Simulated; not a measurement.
# BiCl3 monolayer in a perpendicular field, part 2 of 3

Wanted: the out-of-plane response of the BiCl3 monolayer. A positive field points along +c.

Plane-wave DFT, PBE-D4, built-in PAW (the session's first sound run).

So far. Step 2 (Relaxation): The lattice constant a goes from 6.191 to 6.955 Å.

### 3. Atoms held, field 0, start network

A sawtooth potential applies the field, turning back in the middle of the vacuum. With the dipole correction the typed value is the field outside the slab. The induced dipole is small, so the SCF threshold is tight.

The cell differs from the one that the last finished run ended in (c 36.623 → 21.110 Å).

Contents of input.yaml:

```yaml
crystal:
  lattice:
    - [6.955296637, 0.0, 0.0]
    - [-3.4776483185, 6.0234635785, 0.0]
    - [0.0, 0.0, 21.1099282099]
  atoms:
    - { symbol: Cl, position: [0.6480442067, 0.0, 0.4263396782] }
    - { symbol: Cl, position: [0.0, 0.6480442067, 0.4263396782] }
    - { symbol: Cl, position: [0.3519557933, 0.3519557933, 0.4263396782] }
    - { symbol: Bi, position: [0.3333333333, 0.6666666667, 0.5] }
    - { symbol: Bi, position: [0.6666666667, 0.3333333333, 0.5] }
    - { symbol: Cl, position: [0.3519557933, 0.0, 0.5736603218] }
    - { symbol: Cl, position: [0.0, 0.3519557933, 0.5736603218] }
    - { symbol: Cl, position: [0.6480442067, 0.6480442067, 0.5736603218] }
kpoints:
  mp_grid: { grid: [12, 12, 1] }
  band_path:
    path: [[0, 0, 0], [0.5, 0, 0], [0.33333333, 0.33333333, 0], [0, 0, 0]]
    npoints: 16
hamiltonian:
  xc: pbe
  dispersion: d4
scf:
  occupations: { method: fermi_dirac, width: 0.05 }
  convergence: { dr2_threshold: 1.0e-10 }
efield:
  axis: 3
  dipole_correction: true
  ramp_position: 0.97
  ramp_width: 0.06
  amplitude: 0
output:
  dos: { projected: true, e_range: [-6, 5] }
  bader: true
  write_potential: true
  write_density: true
  volumetric_format: npy
  elf: true
```

On the command line:

```sh
> dft run input.yaml --threads 4 --pin off --max-ram 6144MiB --backend cpu --events-out ev --progress --plain --runs-dir out
```

Numbers of over 12 decimals in the logs are rounded to 6 here.

Log:

```text
[...]
Crystal: 8 atoms, lattice volume = 884.400 Å³
Basis set: ecut = 420 eV, 17357 PW (Γ)
Bands: 44, of which v1, the nominal top of the filled ones, is band 36 counted from 1 (35 counted from 0)
Symmetry: 6 space group operations
k-points: 19 of 144 (time reversal used)
[...]
SCF iter   1: F=—  HF=-31279.340074 eV  |F-HF|=—  |Δ(HF+E_count)|=         —  Δρ=4.03e-4  dr2=1.88e-3  ethr=1.77e-3  p=0.000 e·Å  D=6.94e-15 V/Å  ΔV_dip=-0.00 eV  dr2_dipole=9.51e-11  V_vac-E_F(+/−)=5.96/5.96 eV  ⟨swp⟩=16.5  Hψ=5009  notcnv=0
efield: sawtooth ramp at fractional position 0.9700 (set: `efield.ramp_position`, or a place that a band, a saddle search or an elastic batch's reference lends), width 0.0600; the density the first Hamiltonian is built on has a dipole p = 0.000 e·Å; the dipole correction subtracts the counter field D = 6.94e-15 V/Å, which shifts the + side's vacuum level by -0.00 eV against the − side's; the planar-averaged density in the ramp window peaks in size at 1.2e-6 e/Å³
[...]
SCF iter   2: F=—  HF=-31279.348594 eV  |F-HF|=—  |Δ(HF+E_count)|=   8.52e-3  Δρ=2.24e-4  dr2=7.42e-4  ethr=2.61e-6  p=-0.000 e·Å  D=-1.74e-6 V/Å  ΔV_dip=0.00 eV  dr2_dipole=4.92e-10  V_vac-E_F(+/−)=5.96/5.96 eV  ⟨swp⟩=3.0  Hψ=2014  notcnv=0  defer=38
[...]
SCF iter  10: F=-31279.350042 eV  HF=-31279.350042 eV  |F-HF|=2.91e-11  |Δ(HF+E_count)|=  1.46e-11  Δρ=2.77e-8  dr2=1.33e-11  ethr=1.00e-12  p=-0.000 e·Å  D=-5.93e-9 V/Å  ΔV_dip=0.00 eV  dr2_dipole=2.85e-16  V_vac-E_F(+/−)=5.96/5.96 eV  ⟨swp⟩=15.3  Hψ=2852  notcnv=0
SCF 1 converged in 10 iterations: F = -31279.350042 eV  dr2 = 1.33e-11
[...]
NSCF: frozen V_eff on 49 k-points
efield: sawtooth ramp at fractional position 0.9700 (kept from the solve that this one continues, or follows in the run), width 0.0600; the density the first Hamiltonian is built on has a dipole p = -0.000 e·Å; the dipole correction subtracts the counter field D = -5.93e-9 V/Å, which shifts the + side's vacuum level by +0.00 eV against the − side's; the planar-averaged density in the ramp window peaks in size at 9.3e-7 e/Å³
[...]
SCF converged after 10 iterations
Free energy (F): -31279.350042 eV
[...]
Internal energy: -31279.350042 eV  (E = F + TS)
E sigma→0 (E₀):  -31279.350042 eV
Fermi energy:    -3.205832 eV
Dipole field:    D = 0.000000 V/Å  (p = 0.000000 e·Å, saw-weighted, corrected)
Work function:   Φ+ = 5.9650 eV   Φ− = 5.9650 eV
Levels:          The Fermi level and band energies are counted from a zero that moves with the ramp; work functions are not
[...]
--- Band table (eV; the first three rows and the last of 19) ---
  k-point 0: bands = [... 32 lower, -5.6235, -5.6235, -5.1713, -5.0043, -1.5822, -0.6365, -0.6365, -0.2535, ... 4 higher]
  k-point 1: bands = [... 32 lower, -5.6251, -5.6246, -5.1414, -5.0026, -1.5421, -0.6482, -0.6374, -0.2644, ... 4 higher]
  k-point 2: bands = [... 32 lower, -5.6379, -5.6303, -5.0848, -5.0012, -1.4394, -0.6713, -0.6439, -0.2901, ... 4 higher]
  k-point 18: bands = [... 32 lower, -5.6186, -5.6186, -5.0753, -5.0753, -1.0935, -1.0935, -0.6376, -0.2441, ... 4 higher]
--- Bader charges: 8 sites ---
  site symbol  charge [e]  shift [e]
     0     Cl     -0.5549     0.0000
     1     Cl     -0.5549     0.0000
     2     Cl     -0.5549     0.0000
     3     Bi      1.6648     0.0001
     4     Bi      1.6648     0.0001
     5     Cl     -0.5549     0.0000
     6     Cl     -0.5549     0.0000
     7     Cl     -0.5549     0.0000
  estimated error of the sums over rays = 2.1e-4 e
```

Run time: 57 s. Hardware: 4 threads of Arm Neoverse V1, shared host; peak memory 1.9 GiB.

Numbers from this step:

```yaml
dipole_along_the_normal: 2.38e-8 e·Å
gap_along_the_path: 3.416 eV
smallest_direct_gap_along_the_path: 3.422 eV
ionisation_energy_upper_face: 7.758 eV
electron_affinity_upper_face: 4.341 eV
gap_the_smaller_of_path_and_mesh: 3.416 eV
```

Running mean over a fixed 2.8 Å (it still follows the layers) of the planar mean; the ramp of the sawtooth is left out. Table of electron's electrostatic potential energy less the Fermi level by z:

z (Å), electron's electrostatic potential energy less the Fermi level (eV) and a bar from the least value:
```
     2.93       5.96 ##############################
     3.37       5.96 ##############################
     3.81       5.96 ##############################
     4.10       5.96 ##############################
     4.54       5.96 ##############################
     4.98       5.96 ##############################
     5.42       5.96 ##############################
     5.86       5.96 ##############################
     6.16       5.94 ##############################
     6.60       5.85 ##############################
     7.04       5.45 ############################
     7.48       4.30 #########################
     7.92       2.79 ####################
     8.36       1.50 ################
     8.65       0.63 ##############
     9.09      -1.22 ########
     9.53      -3.11 ##
     9.97      -3.91 
    10.41      -3.86 
    10.70      -3.86 
    11.14      -3.91 
    11.58      -3.11 ##
    12.02      -1.22 ########
    12.46       0.63 ##############
    12.75       1.50 ################
    13.19       2.79 ####################
    13.63       4.30 #########################
    14.07       5.45 ############################
    14.51       5.85 ##############################
    14.95       5.94 ##############################
    15.25       5.96 ##############################
    15.69       5.96 ##############################
    16.13       5.96 ##############################
    16.57       5.96 ##############################
    17.01       5.96 ##############################
    17.30       5.96 ##############################
    17.74       5.96 ##############################
    18.18       5.96 ##############################
```

The density of states has structure finer than the step of the table below, so its rows give means over 0.25 eV, whole bins alone (the curve runs from -6 to 3.62 eV). Peaks (eV: height): -3.020: 56.3, -2.880: 89.5, -2.660: 55.4, -2.420: 80.6, -1.840: 55.3, 2.570: 86.9, 2.900: 46.5.

Density of states against energy, zero at the Fermi level of the run, which the smearing sets inside the gap; means over each step:

| energy (eV) | density of states (states/eV a cell) |
| --- | --- |
| -5.50 | 0 |
| -5.25 | 0.870 |
| -5.00 | 11.3 |
| -4.75 | 7.81 |
| -4.50 | 7.12 |
| -4.25 | 8.83 |
| -4.00 | 4.46 |
| -3.75 | 6.32 |
| -3.50 | 0.490 |
| -3.25 | 5.76 |
| -3.00 | 28.3 |
| -2.75 | 22.5 |
| -2.50 | 25.4 |
| -2.25 | 0 |
| -2.00 | 1.74 |
| -1.75 | 11.7 |
| -1.50 | 0 |
| -1.25 | 0 |
| -1.00 | 0 |
| -0.75 | 0 |
| -0.50 | 0 |
| -0.25 | 0 |
| 0.00 | 0 |
| 0.25 | 0 |
| 0.50 | 0 |
| 0.75 | 0 |
| 1.00 | 0 |
| 1.25 | 0 |
| 1.50 | 0.0254 |
| 1.75 | 1.72 |
| 2.00 | 5.90 |
| 2.25 | 3.32 |
| 2.50 | 15.7 |
| 2.75 | 1.72 |
| 3.00 | 13.6 |
| 3.25 | 4.30 |

Projected DOS per atom over height of the atomic layer and energy from the Fermi level. Layers: Cl3 Bi2 Cl3 from below.

Ten even steps from '0' (0.00 states/eV) to '9' (3.33 states/eV), each cell a mean:
```
040
181
171
050
010
000
000
000
000
000
000
000
313
505
909
606
101
212
222
343
000
000
```
Columns: height of the atomic layer (Å) from 9 to 12.1; rows upwards: energy from the Fermi level (eV) from -5.96 to 3.58.

Electronic bands along the path, in eV, zero at the Fermi level of the run, which the smearing sets inside the gap:

| point | band 33 | band 34 | band 35 | band 36 | band 37 | band 38 | band 39 | band 40 |
| --- | --- | --- | --- | --- | --- | --- | --- | --- |
| Γ | -2.42 | -2.42 | -1.97 | -1.80 | 1.62 | 2.57 | 2.57 | 2.95 |
| halfway | -2.46 | -2.43 | -1.84 | -1.80 | 1.89 | 2.52 | 2.53 | 2.91 |
| M | -2.46 | -2.41 | -1.88 | -1.79 | 2.11 | 2.31 | 2.58 | 2.83 |
| halfway | -2.45 | -2.41 | -1.88 | -1.83 | 2.08 | 2.24 | 2.57 | 2.91 |
| K | -2.41 | -2.41 | -1.87 | -1.87 | 2.11 | 2.11 | 2.57 | 2.96 |
| halfway | -2.45 | -2.42 | -1.83 | -1.81 | 1.92 | 2.50 | 2.55 | 2.91 |
| Γ | -2.42 | -2.42 | -1.97 | -1.80 | 1.62 | 2.57 | 2.57 | 2.95 |

ELF in the ca plane at fractional y = 0.333, with atoms of Cl and Bi within 0.2 Å of it. It is the smooth field of the valence electrons, not physical close to the nuclei.

Ten even steps from '0' (0.00) to '9' (0.88), each cell a mean:
```
00000000000000000000000016996799842000000000
00000000000000000000000013799999741000000000
00000000000000000000001222478987521000000000
00000000000000000000013444334554210000000000
00000000000000000000024433431110000000000000
00000000000000000000134211442000000000000000
00000000000000000000134221442000000000000000
00000000000000000001124433531000000000000000
00000000000000001245433444420000000000000000
00000000000000013688875322210000000000000000
00000000000000125899998521000000000000000000
00000000000000136998689730000000000000000000
00000000000000136998579840000000000000000000
00000000000000136899899730000000000000000000
00000000000000024789998510012221000000000000
00000000000000002467775200367764210000000000
00000000000000000123321003799997521000000000
00000000000000000000000015999999741000000000
00000000000000000000000027996699842000000000
```
Columns run along c (16.0 Å, from fractional 0.08 to 0.84 of the cell), rows up along a (7.0 Å). Atoms in or near the plane, at fractional coordinates: Cl at (0.43, 0.35), Bi at (0.50, 0.67), Cl at (0.57, 0.00).

Valence density in the ca plane at fractional y = 0.333, with atoms of Cl and Bi within 0.2 Å of it. It is the smooth field of the valence electrons, not physical close to the nuclei.

Ten steps, logarithmic in the rise over the least value, from '0' (0.0 e/Å³) to '9' (7.1 e/Å³), each cell a mean:
```
00000000000000000000000013566664200000000000
00000000000000000000000112466653100000000000
00000000000000000000011233345432100000000000
00000000000000000000123455433221000000000000
00000000000000000000125788642100000000000000
00000000000000000000136999742100000000000000
00000000000000000000136999842100000000000000
00000000000000000001135788642100000000000000
00000000000000000012234565421000000000000000
00000000000000000134444333211000000000000000
00000000000000001246665321100000000000000000
00000000000000001366666321000000000000000000
00000000000000001366466410000000000000000000
00000000000000001356665310000000000000000000
00000000000000000235553210011100000000000000
00000000000000000012322111122221000000000000
00000000000000000001111001345542100000000000
00000000000000000000000012466664100000000000
00000000000000000000000012565564200000000000
```
Columns run along c (16.0 Å, from fractional 0.08 to 0.84 of the cell), rows up along a (7.0 Å). Atoms in or near the plane, at fractional coordinates: Cl at (0.43, 0.35), Bi at (0.50, 0.67), Cl at (0.57, 0.00).

Electrostatic potential energy in the ca plane at fractional y = 0.333, with atoms of Cl and Bi within 0.2 Å of it. With pseudopotentials it is smooth inside the atoms' cores, unlike the true potential.

Values in eV, 10 rows by 16 columns, each cell a mean:
```
  3   3   3   3   3   3   2   1   0  -8 -40  -8   3   3   3   3
  3   3   3   3   3   3   2   0  -9  -9  -6   1   3   3   3   3
  3   3   3   3   3   3   2  -4 -38 -37  -4   2   3   3   3   3
  3   3   3   3   3   3   2  -5 -42 -41  -5   2   3   3   3   3
  3   3   3   3   3   3   2  -3 -20 -19  -1   2   3   3   3   3
  3   3   3   3   3   3  -4 -27  -6  -2   1   2   3   3   3   3
  3   3   3   3   3   3 -13 -47  -9   1   2   3   3   3   3   3
  3   3   3   3   3   3  -3 -21  -2   1   2   2   3   3   3   3
  3   3   3   3   3   3   2   1   1   0  -7   0   3   3   3   3
  3   3   3   3   3   3   3   2   1  -8 -43  -9   3   3   3   3
```
Columns run along c (16.0 Å, from fractional 0.08 to 0.84 of the cell; values clipped at the 3rd and 97th percentile), rows up along a (7.0 Å). Atoms in or near the plane, at fractional coordinates: Cl at (0.43, 0.35), Bi at (0.50, 0.67), Cl at (0.57, 0.00).

The gap is 3.42 eV, with the valence edge 7.76 eV and the conduction edge 4.34 eV under the upper vacuum level. Spin-orbit coupling, left out in this run, matters for the bands of elements this heavy.

### 4. Atoms held, field 0.05 V/Å

Edit input.yaml of step 3 so:

```diff
@@ -30,6 +30,4 @@
   ramp_width: 0.06
-  amplitude: 0
+  amplitude: 0.05
 output:
-  dos: { projected: true, e_range: [-6, 5] }
-  bader: true
   write_potential: true
@@ -37,2 +35 @@
   volumetric_format: npy
-  elf: true
```

Log:

```text
[...]
Crystal: 8 atoms, lattice volume = 884.400 Å³
Basis set: ecut = 420 eV, 17357 PW (Γ)
Bands: 44, of which v1, the nominal top of the filled ones, is band 36 counted from 1 (35 counted from 0)
Symmetry: 6 space group operations
k-points: 19 of 144 (time reversal used)
[...]
k-point 0: bands = [... 32 lower, -5.6225, -5.6225, -5.1713, -5.0044, -1.5823, -0.6366, -0.6366, -0.2536, ... 4 higher]
  k-point 1: bands = [... 32 lower, -5.6248, -5.6235, -5.1414, -5.0026, -1.5422, -0.6483, -0.6375, -0.2645, ... 4 higher]
  k-point 2: bands = [... 32 lower, -5.6375, -5.6296, -5.0848, -5.0013, -1.4395, -0.6714, -0.6439, -0.2902, ... 4 higher]
  k-point 18: bands = [... 32 lower, -5.6182, -5.6182, -5.0753, -5.0753, -1.0936, -1.0936, -0.6377, -0.2442, ... 4 higher]
[key lines of the parts left out:]
SCF converged after 11 iterations
Free energy (F): -31279.351266 eV
Fermi energy:    -3.205890 eV
Dipole field:    D = 0.010020 V/Å  (p = 0.048972 e·Å, saw-weighted, corrected)
```

The job ended after 49 s (4 threads; peak memory 1.7 GiB; 3.2 min of CPU time).

The dipole is 0.0490 e·Å, and the gap 3.416 eV.

### 5. Atoms held, field -0.05 V/Å

Edit input.yaml of step 4 so:

```diff
@@ -30,3 +30,3 @@
   ramp_width: 0.06
-  amplitude: 0.05
+  amplitude: -0.05
 output:
```

Log:

```text
[...]
Crystal: 8 atoms, lattice volume = 884.400 Å³
Basis set: ecut = 420 eV, 17357 PW (Γ)
Bands: 44, of which v1, the nominal top of the filled ones, is band 36 counted from 1 (35 counted from 0)
Symmetry: 6 space group operations
k-points: 19 of 144 (time reversal used)
[...]
k-point 0: bands = [... 32 lower, -5.6225, -5.6225, -5.1713, -5.0044, -1.5823, -0.6366, -0.6366, -0.2536, ... 4 higher]
  k-point 1: bands = [... 32 lower, -5.6248, -5.6235, -5.1414, -5.0026, -1.5422, -0.6483, -0.6375, -0.2645, ... 4 higher]
  k-point 2: bands = [... 32 lower, -5.6375, -5.6296, -5.0848, -5.0013, -1.4395, -0.6714, -0.6439, -0.2902, ... 4 higher]
  k-point 18: bands = [... 32 lower, -5.6182, -5.6182, -5.0753, -5.0753, -1.0936, -1.0936, -0.6377, -0.2442, ... 4 higher]
[key lines of the parts left out:]
SCF converged after 11 iterations
Free energy (F): -31279.351266 eV
Fermi energy:    -3.205890 eV
Dipole field:    D = -0.010020 V/Å  (p = -0.048972 e·Å, saw-weighted, corrected)
```

The job ended after 49 s (4 threads; peak memory 1.7 GiB; 3.2 min of CPU time).

The dipole is -0.0490 e·Å, and the gap 3.416 eV.

### 6. Atoms held, field 0.1 V/Å

Edit input.yaml of step 5 so:

```diff
@@ -28,5 +28,5 @@
   dipole_correction: true
-  ramp_position: 0.97
-  ramp_width: 0.06
-  amplitude: -0.05
+  ramp_position: 0.9394
+  ramp_width: 0.1213
+  amplitude: 0.1
 output:
```

Log:

```text
[...]
Crystal: 8 atoms, lattice volume = 884.400 Å³
Basis set: ecut = 420 eV, 17357 PW (Γ)
Bands: 44, of which v1, the nominal top of the filled ones, is band 36 counted from 1 (35 counted from 0)
Symmetry: 6 space group operations
k-points: 19 of 144 (time reversal used)
[...]
k-point 0: bands = [... 32 lower, -5.6198, -5.6198, -5.1714, -5.0046, -1.5826, -0.6369, -0.6369, -0.2539, ... 4 higher]
  k-point 1: bands = [... 32 lower, -5.6234, -5.6208, -5.1415, -5.0029, -1.5425, -0.6486, -0.6378, -0.2648, ... 4 higher]
  k-point 2: bands = [... 32 lower, -5.6366, -5.6278, -5.0849, -5.0015, -1.4398, -0.6717, -0.6443, -0.2905, ... 4 higher]
  k-point 18: bands = [... 32 lower, -5.6171, -5.6171, -5.0755, -5.0755, -1.0939, -1.0939, -0.6382, -0.2444, ... 4 higher]
[key lines of the parts left out:]
SCF converged after 11 iterations
Free energy (F): -31279.354939 eV
Fermi energy:    -3.206157 eV
Dipole field:    D = 0.020040 V/Å  (p = 0.097946 e·Å, saw-weighted, corrected)
```

Wall time 48 s (4 threads); peak memory 1.7 GiB.

The dipole is 0.0979 e·Å, and the gap 3.416 eV.

### 7. Single point, field 0.2 V/Å

Edit input.yaml of step 6 so:

```diff
@@ -30,3 +30,3 @@
   ramp_width: 0.1213
-  amplitude: 0.1
+  amplitude: 0.2
 output:
```

Log:

```text
[...]
Crystal: 8 atoms, lattice volume = 884.400 Å³
Basis set: ecut = 420 eV, 17357 PW (Γ)
Bands: 44, of which v1, the nominal top of the filled ones, is band 36 counted from 1 (35 counted from 0)
Symmetry: 6 space group operations
k-points: 19 of 144 (time reversal used)
[...]
k-point 0: bands = [... 32 lower, -5.6098, -5.6098, -5.1715, -5.0055, -1.5838, -0.6379, -0.6379, -0.2550, ... 4 higher]
  k-point 1: bands = [... 32 lower, -5.6171, -5.6116, -5.1416, -5.0037, -1.5437, -0.6497, -0.6388, -0.2660, ... 4 higher]
  k-point 2: bands = [... 32 lower, -5.6332, -5.6204, -5.0851, -5.0022, -1.4409, -0.6730, -0.6453, -0.2917, ... 4 higher]
  k-point 18: bands = [... 32 lower, -5.6126, -5.6126, -5.0759, -5.0759, -1.0951, -1.0951, -0.6396, -0.2454, ... 4 higher]
[key lines of the parts left out:]
SCF converged after 11 iterations
Free energy (F): -31279.369632 eV
Fermi energy:    -3.206974 eV
Dipole field:    D = 0.040084 V/Å  (p = 0.195910 e·Å, saw-weighted, corrected)
```

It took 51 s on 4 threads; peak memory 1.7 GiB; 3.4 min of CPU time.

The dipole is 0.196 e·Å, and the gap 3.415 eV.

### 8. Atoms held, field 0.3 V/Å

Edit input.yaml of step 7 so:

```diff
@@ -28,6 +28,8 @@
   dipole_correction: true
-  ramp_position: 0.9394
-  ramp_width: 0.1213
-  amplitude: 0.2
+  ramp_position: 0.936
+  ramp_width: 0.1281
+  amplitude: 0.3
 output:
+  dos: { projected: true, e_range: [-6, 5] }
+  bader: true
   write_potential: true
@@ -35 +37,2 @@
   volumetric_format: npy
+  elf: true
```

Log:

```text
[...]
Crystal: 8 atoms, lattice volume = 884.400 Å³
Basis set: ecut = 420 eV, 17357 PW (Γ)
Bands: 44, of which v1, the nominal top of the filled ones, is band 36 counted from 1 (35 counted from 0)
Symmetry: 6 space group operations
k-points: 19 of 144 (time reversal used)
[...]
--- Bader charges: 8 sites ---
  site symbol  charge [e]  shift [e]
     0     Cl     -0.5692     0.0000
     1     Cl     -0.5692     0.0000
     2     Cl     -0.5692     0.0000
     3     Bi      1.6645     0.0001
     4     Bi      1.6645     0.0001
     5     Cl     -0.5405     0.0000
     6     Cl     -0.5405     0.0000
     7     Cl     -0.5405     0.0000
  estimated error of the sums over rays = 2.2e-4 e
[key lines of the parts left out:]
SCF converged after 11 iterations
Free energy (F): -31279.394122 eV
Fermi energy:    -3.208286 eV
Dipole field:    D = 0.060134 V/Å  (p = 0.293907 e·Å, saw-weighted, corrected)
```

It took 62 s on 4 threads; peak memory 1.9 GiB.

The dipole is 0.294 e·Å, and the gap 3.414 eV.

[end of part 2 of 3]

[Logs are printed without paths, hosts, clocks, repeated set-up lines and the standing remarks that a program may print on its own settings, such as how far it seeks lower states.]

[Hosts, paths, dates, database ids (printed as entryN), source tags and the programs' standing remarks are cut or masked in the printed files.]

[Maps of the electrostatic potential energy from the program leave out the sawtooth potential of an applied field or a dipole correction, so their vacuum need not be flat; planar profiles and work functions include it.]

[The density of states shown here was stored with 400 of the rows of the run's finer table, so its peaks can read low, often by over a quarter, or be missed, and its means over a window can be off by a tenth or more.]
